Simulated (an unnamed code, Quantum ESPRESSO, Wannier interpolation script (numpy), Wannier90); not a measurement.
# Spin Hall response of honeycomb sheet of AsSb, part 2 of 2

Aim: the intrinsic spin Hall conductivity of honeycomb sheet of AsSb and its change with filling.

unnamed code; PBE, plane waves, spinors with spin–orbit coupling; Wannier interpolation.

So far. Step 5 (Topological invariants): The Z₂ index is 0: no edge states are protected by time reversal. Step 6 (Overlaps and projections): The run wrote the overlaps, projections and energies for the next step.

## 7. Berry-phase sums

Level of this step: Wannier interpolation of PBE plane-wave DFT on spinors with spin-orbit coupling, PAW potentials; rigid bands, intrinsic parts (Wannier interpolation script (numpy)).

The spin Berry curvature peaks sharply where spin–orbit coupling splits states near the Fermi energy, so the sum is repeated on finer meshes, and a temperature smooths the occupation step.

A script picks the subspace from the projections, lowers the spread by a short descent, and takes spin and orbital operators from the orthonormalised projections. Pairs of states closer than 0.02 eV are damped in the spin and orbital sums (the key broadening serves the optics alone). Meshes are rounded to multiples of the Wannier mesh, and the results are averaged over the point group, which imposes its zeros and equalities. The tops of the windows are set anew from the energies on the Wannier mesh. The cell holds 14.4 Å along the normal, vacuum included. Logs give S/cm of that cell; tables and results give the sheet's conductance, and components with a current or field along the normal have no meaning.

The input, berry.in:

```
seed = w
model = projections
fermi_energy = -0.32915
temperature = 300
threads = 4
meshes = 48 48 1  104 104 1  156 156 1
reduce_mesh = true
outer_window = -13.54 9.60
frozen_window = -13.54 2.28
subspace_iterations = 15
spread_steps = 150
start = atomic
broadening = 0.1
plane = -0.5 -0.5 -0.0  1 0 0  0 1 0
plane_points = 61
bands_file = bands.tsv
path = 0 0 0  0.5 0 0  0.33333333 0.33333333 0  0 0 0
check_window = 2.16
```

Launch:

```sh
$ python berry.py berry.in
```

Numbers of over 12 decimals in the logs are rounded to 6 here.

The program printed:

```text
Wannier interpolation of Berry-phase quantities

 bands 56, functions 16, k-points 16 (4 4 1), neighbours 8
 states in the outer window: 32 to 35; frozen: 12 to 14
 subspace: Omega_I = 24.0111 A^2 after 15 iterations; least singular value of the projections 5.82e-01; spread descent 53 steps; share on the trial orbitals 0.9851
 total spread 30.1189 A^2
   n      centre (A)                     spread (A^2)
   1    0.0000    2.2885    7.3610     1.6307
   2    0.0000    2.2885    7.3610     1.6307
   3    0.0000    2.7246    8.3401     1.5534
   4    0.0000    2.7246    8.3401     1.5534
   5    0.0000    2.3269    7.9808     2.1831
   6    0.0000    2.3269    7.9808     2.1831
[...]
sums are averaged over 12 operations of the point group (6 with time reversal)

 bands on the path within 2.16 eV of the Fermi level: miss against the run's own, r.m.s. 66.6 meV, largest 234 meV (424 levels)
 model ready after 0 s

 anomalous Hall conductivity at the Fermi level (S/cm)
   mesh            T = 0: yz          zx          xy    |  T: yz          zx          xy       seconds   points summed
   48   48    1          0.0         0.0         0.0  |         0.0         0.0         0.0       0.4      2304
  104  104    1          0.0         0.0         0.0  |         0.0         0.0         0.0       0.2      1120
  156  156    1          0.0         0.0         0.0  |         0.0         0.0         0.0       0.4      2352
 mesh 48 48 1: spin Hall z:xy x:yz y:zx       4.0       2.0       2.1; orbital     -26.8       7.4      18.1; Nernst   0.000   0.000   0.000
 mesh 104 104 1: spin Hall z:xy x:yz y:zx       4.1       1.9       2.0; orbital     -27.2       7.2      20.3; Nernst   0.000   0.000   0.000
 mesh 156 156 1: spin Hall z:xy x:yz y:zx       4.1       1.9       2.0; orbital     -27.2       7.2      20.4; Nernst   0.000   0.000   0.000
 largest part removed by the averaging on the shifted mesh 48 48 1 (noise of model and mesh): ahc 0, shc 0, ohc 5

 at the Fermi level, T = 300 K: states below 10.000, density of states 0.000 /eV a cell
[...]
plasma energies xx yy zz (eV):    0.000    0.000    0.000
[...]
spin Hall conductivity ((hbar/e) S/cm); rows current, columns field
   x         0.1        0.0        0.0
             0.0       -0.1        1.9
             0.0       -2.0        0.0
   y         0.0       -0.1       -1.9
            -0.1        0.0        0.0
             2.0        0.0        0.0
   z         0.0        4.1        0.0
            -4.1        0.0        0.0
             0.0        0.0        0.0
 orbital (atom-centred) Hall conductivity ((hbar/e) S/cm); rows current, columns field
   x       -37.6        0.0        0.0
             0.0       37.6        7.2
             0.0      -20.4        0.0
   y         0.0       37.6       -7.2
            37.6        0.0        0.0
            20.4        0.0        0.0
   z         0.0      -27.2        0.0
            27.2        0.0        0.0
             0.0        0.0        0.0
[...]
curvature map on 61 x 61 points: largest |Omega| x y z (A^2)        1.3        1.3        1.3

 done after 2 s
```

Elapsed: 2.1 s, on 4 threads of Arm Neoverse V2, shared host; peak memory 0.1 GiB; 4.7 s of CPU time.

The model misses the run's bands near the Fermi energy by more than 50 meV r.m.s. or 400 meV, so its sums are not taken as properties.

Read from the output:

```
least singular value of the projections            : 0.5819
miss along the path near the Fermi energy, r.m.s.  : 0.06661 eV
miss along the path near the Fermi energy, largest : 0.2339 eV
```

## 8. A variant

This run tests a mistake that is easy to make.

The input, berry.in:

```
seed = w
model = projections
fermi_energy = -2.32915
temperature = 300
threads = 4
meshes = 48 48 1  104 104 1
reduce_mesh = true
outer_window = -13.54 9.60
frozen_window = -13.54 2.28
subspace_iterations = 15
spread_steps = 150
start = atomic
broadening = 0.1
# the Fermi level is taken as typed
bands_file = bands.tsv
path = 0 0 0  0.5 0 0  0.33333333 0.33333333 0  0 0 0
check_window = 2.16
```

Launch:

```sh
$ python berry.py berry.in
```

The program printed:

```text
Wannier interpolation of Berry-phase quantities

 bands 56, functions 16, k-points 16 (4 4 1), neighbours 8
 states in the outer window: 32 to 35; frozen: 12 to 14
 subspace: Omega_I = 24.0111 A^2 after 15 iterations; least singular value of the projections 5.82e-01; spread descent 53 steps; share on the trial orbitals 0.9851
 total spread 30.1189 A^2
   n      centre (A)                     spread (A^2)
   1    0.0000    2.2885    7.3610     1.6307
   2    0.0000    2.2885    7.3610     1.6307
   3    0.0000    2.7246    8.3401     1.5534
   4    0.0000    2.7246    8.3401     1.5534
   5    0.0000    2.3269    7.9808     2.1831
   6    0.0000    2.3269    7.9808     2.1831
[...]
sums are averaged over 12 operations of the point group (6 with time reversal)

 bands on the path within 2.16 eV of the Fermi level: miss against the run's own, r.m.s. 39.2 meV, largest 145 meV (512 levels)
 model ready after 0 s

 anomalous Hall conductivity at the Fermi level (S/cm)
   mesh            T = 0: yz          zx          xy    |  T: yz          zx          xy       seconds   points summed
   48   48    1          0.0         0.0         0.0  |         0.0         0.0         0.0       0.4      2304
  104  104    1          0.0         0.0         0.0  |         0.0         0.0         0.0       0.2      1120
 mesh 48 48 1: spin Hall z:xy x:yz y:zx     172.3       4.7       4.2; orbital      25.5     249.6     116.3; Nernst   0.000   0.000   0.000
 mesh 104 104 1: spin Hall z:xy x:yz y:zx     158.4       4.9       4.5; orbital      32.3     248.4     111.8; Nernst   0.000   0.000   0.000
 largest part removed by the averaging on the shifted mesh 48 48 1 (noise of model and mesh): ahc 0, shc 14, ohc 33

 at the Fermi level, T = 300 K: states below 8.078, density of states 2.052 /eV a cell
[...]
plasma energies xx yy zz (eV):    3.467    3.467    0.000
[...]
spin Hall conductivity ((hbar/e) S/cm); rows current, columns field
   x        55.9        0.0        0.0
             0.0      -55.9        4.9
             0.0       -4.5        0.0
   y         0.0      -55.9       -4.9
           -55.9        0.0        0.0
             4.5        0.0        0.0
   z         0.0      158.4        0.0
          -158.4        0.0        0.0
             0.0        0.0        0.0
 orbital (atom-centred) Hall conductivity ((hbar/e) S/cm); rows current, columns field
   x      -154.1        0.0        0.0
             0.0      154.1      248.4
             0.0     -111.8        0.0
   y         0.0      154.1     -248.4
           154.1        0.0        0.0
           111.8        0.0        0.0
   z         0.0       32.3        0.0
           -32.3        0.0        0.0
             0.0        0.0        0.0
 Berry curvature dipole D_ab:   0.0000  -0.0039   0.0000   0.0039   0.0000   0.0000   0.0000   0.0000   0.0000

[...]
done after 1 s
```

Run time: 1.4 s. Hardware: 4 threads; peak memory 0.09 GiB.

The run finished. A setting was moved off its sound value on purpose, so it serves as a test and not as the result.

The fault put into the input: a Fermi level taken from another zero of energy (fermi_energy = -2.329).

Side by side:

```
                                               quantity  this run  first run  difference
 miss along the path near the Fermi energy, r.m.s. (eV)  0.039228   0.066614     -0.0274
miss along the path near the Fermi energy, largest (eV)   0.14461    0.23389     -0.0893
                 spin Hall conductivity ((hbar/e) e²/h)     0.589      0.015       0.574
```

The two runs differ clearly in the spin Hall conductivity: 0.589 (hbar/e) e²/h against 0.015 (hbar/e) e²/h.

Plane-wave energies have no fixed zero, so a Fermi energy from another run or program fills the wrong states. It has to come from the same run, or from counting electrons in the model.

## 9. Another try

This run tests a mistake that is easy to make.

The input, input.yaml:

```yaml
crystal:
  lattice:
    - [3.8744529207, 0.0, 0.0]
    - [-1.9372264604, 3.3553746551, 0.0]
    - [0.0, 0.0, 14.4]
  atoms:
    - { symbol: As, position: [0.3333333333, 0.6666666667, 0.5522851833] }
    - { symbol: Sb, position: [0.6666666667, 0.3333333333, 0.4477148167] }
kpoints:
  mp_grid: { grid: [6, 6, 1] }
scf:
  occupations: { method: fermi_dirac, width: 0.05 }
  n_extra_bands: 8
  max_iter: 120
  lower_state_search: "off"
hamiltonian:
  xc: pbe
  pseudopotentials: { kind: paw_fr, paw: { folder: soft_1 } }
magnetization:
  noncollinear: true
  spin_orbit: true
checkpoint:
  read: ck
output:
  wannier:
    kmesh: [2, 2, 1]
    projections:
      - { species: As, l: s, shell: 4 }
      - { species: As, l: p, shell: 4 }
      - { species: Sb, l: s, shell: 5 }
      - { species: Sb, l: p, shell: 5 }
    seedname: w
    disentanglement:
      window: [-13.54, 9.67]
      frozen_window: [-13.54, 2.28]
      conv_tol: 1.0e-07
      mix: 1.0
    minimise: true
    stability_check: false
    conv_tol: 1.0e-05
    max_iter: 1500
    write_tb: true
```

Launch:

```sh
$ dft run input.yaml --threads 4 --pin off --max-ram 10240MiB --backend cpu --events-out ev --progress --plain --runs-dir out
```

The program printed:

```text
[...]
Crystal: 2 atoms, lattice volume = 187.203 Å³
Basis set: ecut = 420 eV, 3673 PW (Γ)
Bands: 38, of which v1, the nominal top of the filled ones, is band 30 counted from 1 (29 counted from 0)
Symmetry: 6 space group operations + 6 with time reversal
[...]
k-points: 7 of 36 (time reversal used)
Projection manifold: j_resolved (fully-relativistic pseudo-atomic orbitals)
[...]
SCF iter   3: F=-11343.147156 eV  HF=-11343.147156 eV  |F-HF|=1.33e-8  |Δ(HF+E_count)|=   1.16e-8  Δρ=2.07e-6  dr2=6.72e-9  dr2_m=0.00e0 (ungated)  ethr=5.53e-11  |M|=0.00e0 ∫|m|=0.00e0 μB  |m|>n=0.0e0 m-floor=0.0e0 τ_xc=0.0e0  ⟨swp⟩=1.0  Hψ=618  notcnv=0
SCF 1 converged in 3 iterations: F = -11343.147156 eV  dr2 = 6.72e-9
[...]
SCF converged after 3 iterations
Magnetization: |M| = 0.0000 μB,  M = (+0.0000, +0.0000, +0.0000) μB
Absolute magnetization: 0.0000 μB (∫|m|)
  site 0: m = (+0.0000, +0.0000, +0.0000) μB, |m| = 0.0000 μB  (R = 1.11 Å)
  site 1: m = (+0.0000, +0.0000, +0.0000) μB, |m| = 0.0000 μB  (R = 1.11 Å)
Free energy (F): -11343.147156 eV
[...]
Internal energy: -11343.147156 eV  (E = F + TS)
E sigma→0 (E₀):  -11343.147156 eV
Entropy (-TS):   -0.000000 eV (-0.000 meV/atom)
Fermi energy:    -0.361647 eV
[...]
--- Band table (eV; the first three rows and the last of 7) ---
  k-point 0: bands = [... 26 lower, -1.2269, -1.2269, -0.9867, -0.9867, 0.5430, 0.5430, 1.9467, 1.9467, ... 4 higher]
  k-point 1: bands = [... 26 lower, -1.8186, -1.7698, -1.4599, -1.4437, 0.9197, 0.9502, 2.3501, 2.5068, ... 4 higher]
  k-point 2: bands = [... 26 lower, -2.5391, -2.5076, -1.8666, -1.8010, 0.3303, 0.3950, 2.3199, 2.4043, ... 4 higher]
  k-point 6: bands = [... 26 lower, -3.2195, -3.0342, -2.7896, -2.7256, 0.6179, 0.6960, 2.5342, 2.7102, ... 4 higher]
Wannier search: line search 1 of at most 1500: gauge-dependent spread (as the search counts it) 9.8912203 Å², largest recent change 7.2e-1 Å² against conv_tol 1.0e-5 Å², 0 stops escaped
```

It took 9.2 s on 4 threads; peak memory 0.83 GiB; 35 s of CPU time.

The run finished. A setting was moved off its sound value on purpose, so it serves as a test and not as the result.

The fault put into the input: a mesh of two points an axis.

Two points an axis resolve hoppings to the nearest cells alone, so the interpolation fails between the points. The mesh has to be finer.

## 10. Outcome

```
Hall conductivities : none obtained
```

What this shows: No Hall value is taken from this chain: the model missed its limits, as told above.

[Logs and program files are shortened in this print: banners, set-up blocks, solver, clock and traceback lines can be left out without a mark of their own.]

[Logs are printed without paths, hosts, clocks, repeated set-up lines and the standing remarks that a program may print on its own settings, such as how far it seeks lower states.]

[Hosts, paths, dates, database ids (printed as entryN), source tags and the programs' standing remarks are cut or masked in the printed files.]

[Where a cell is said to come from a database of computed structures, the database is the Materials Project.]

[Lattice constants of own cells that a recipe calls measured were typed without a cited source.]

[This study's Quantum ESPRESSO runs used version 7.5.]
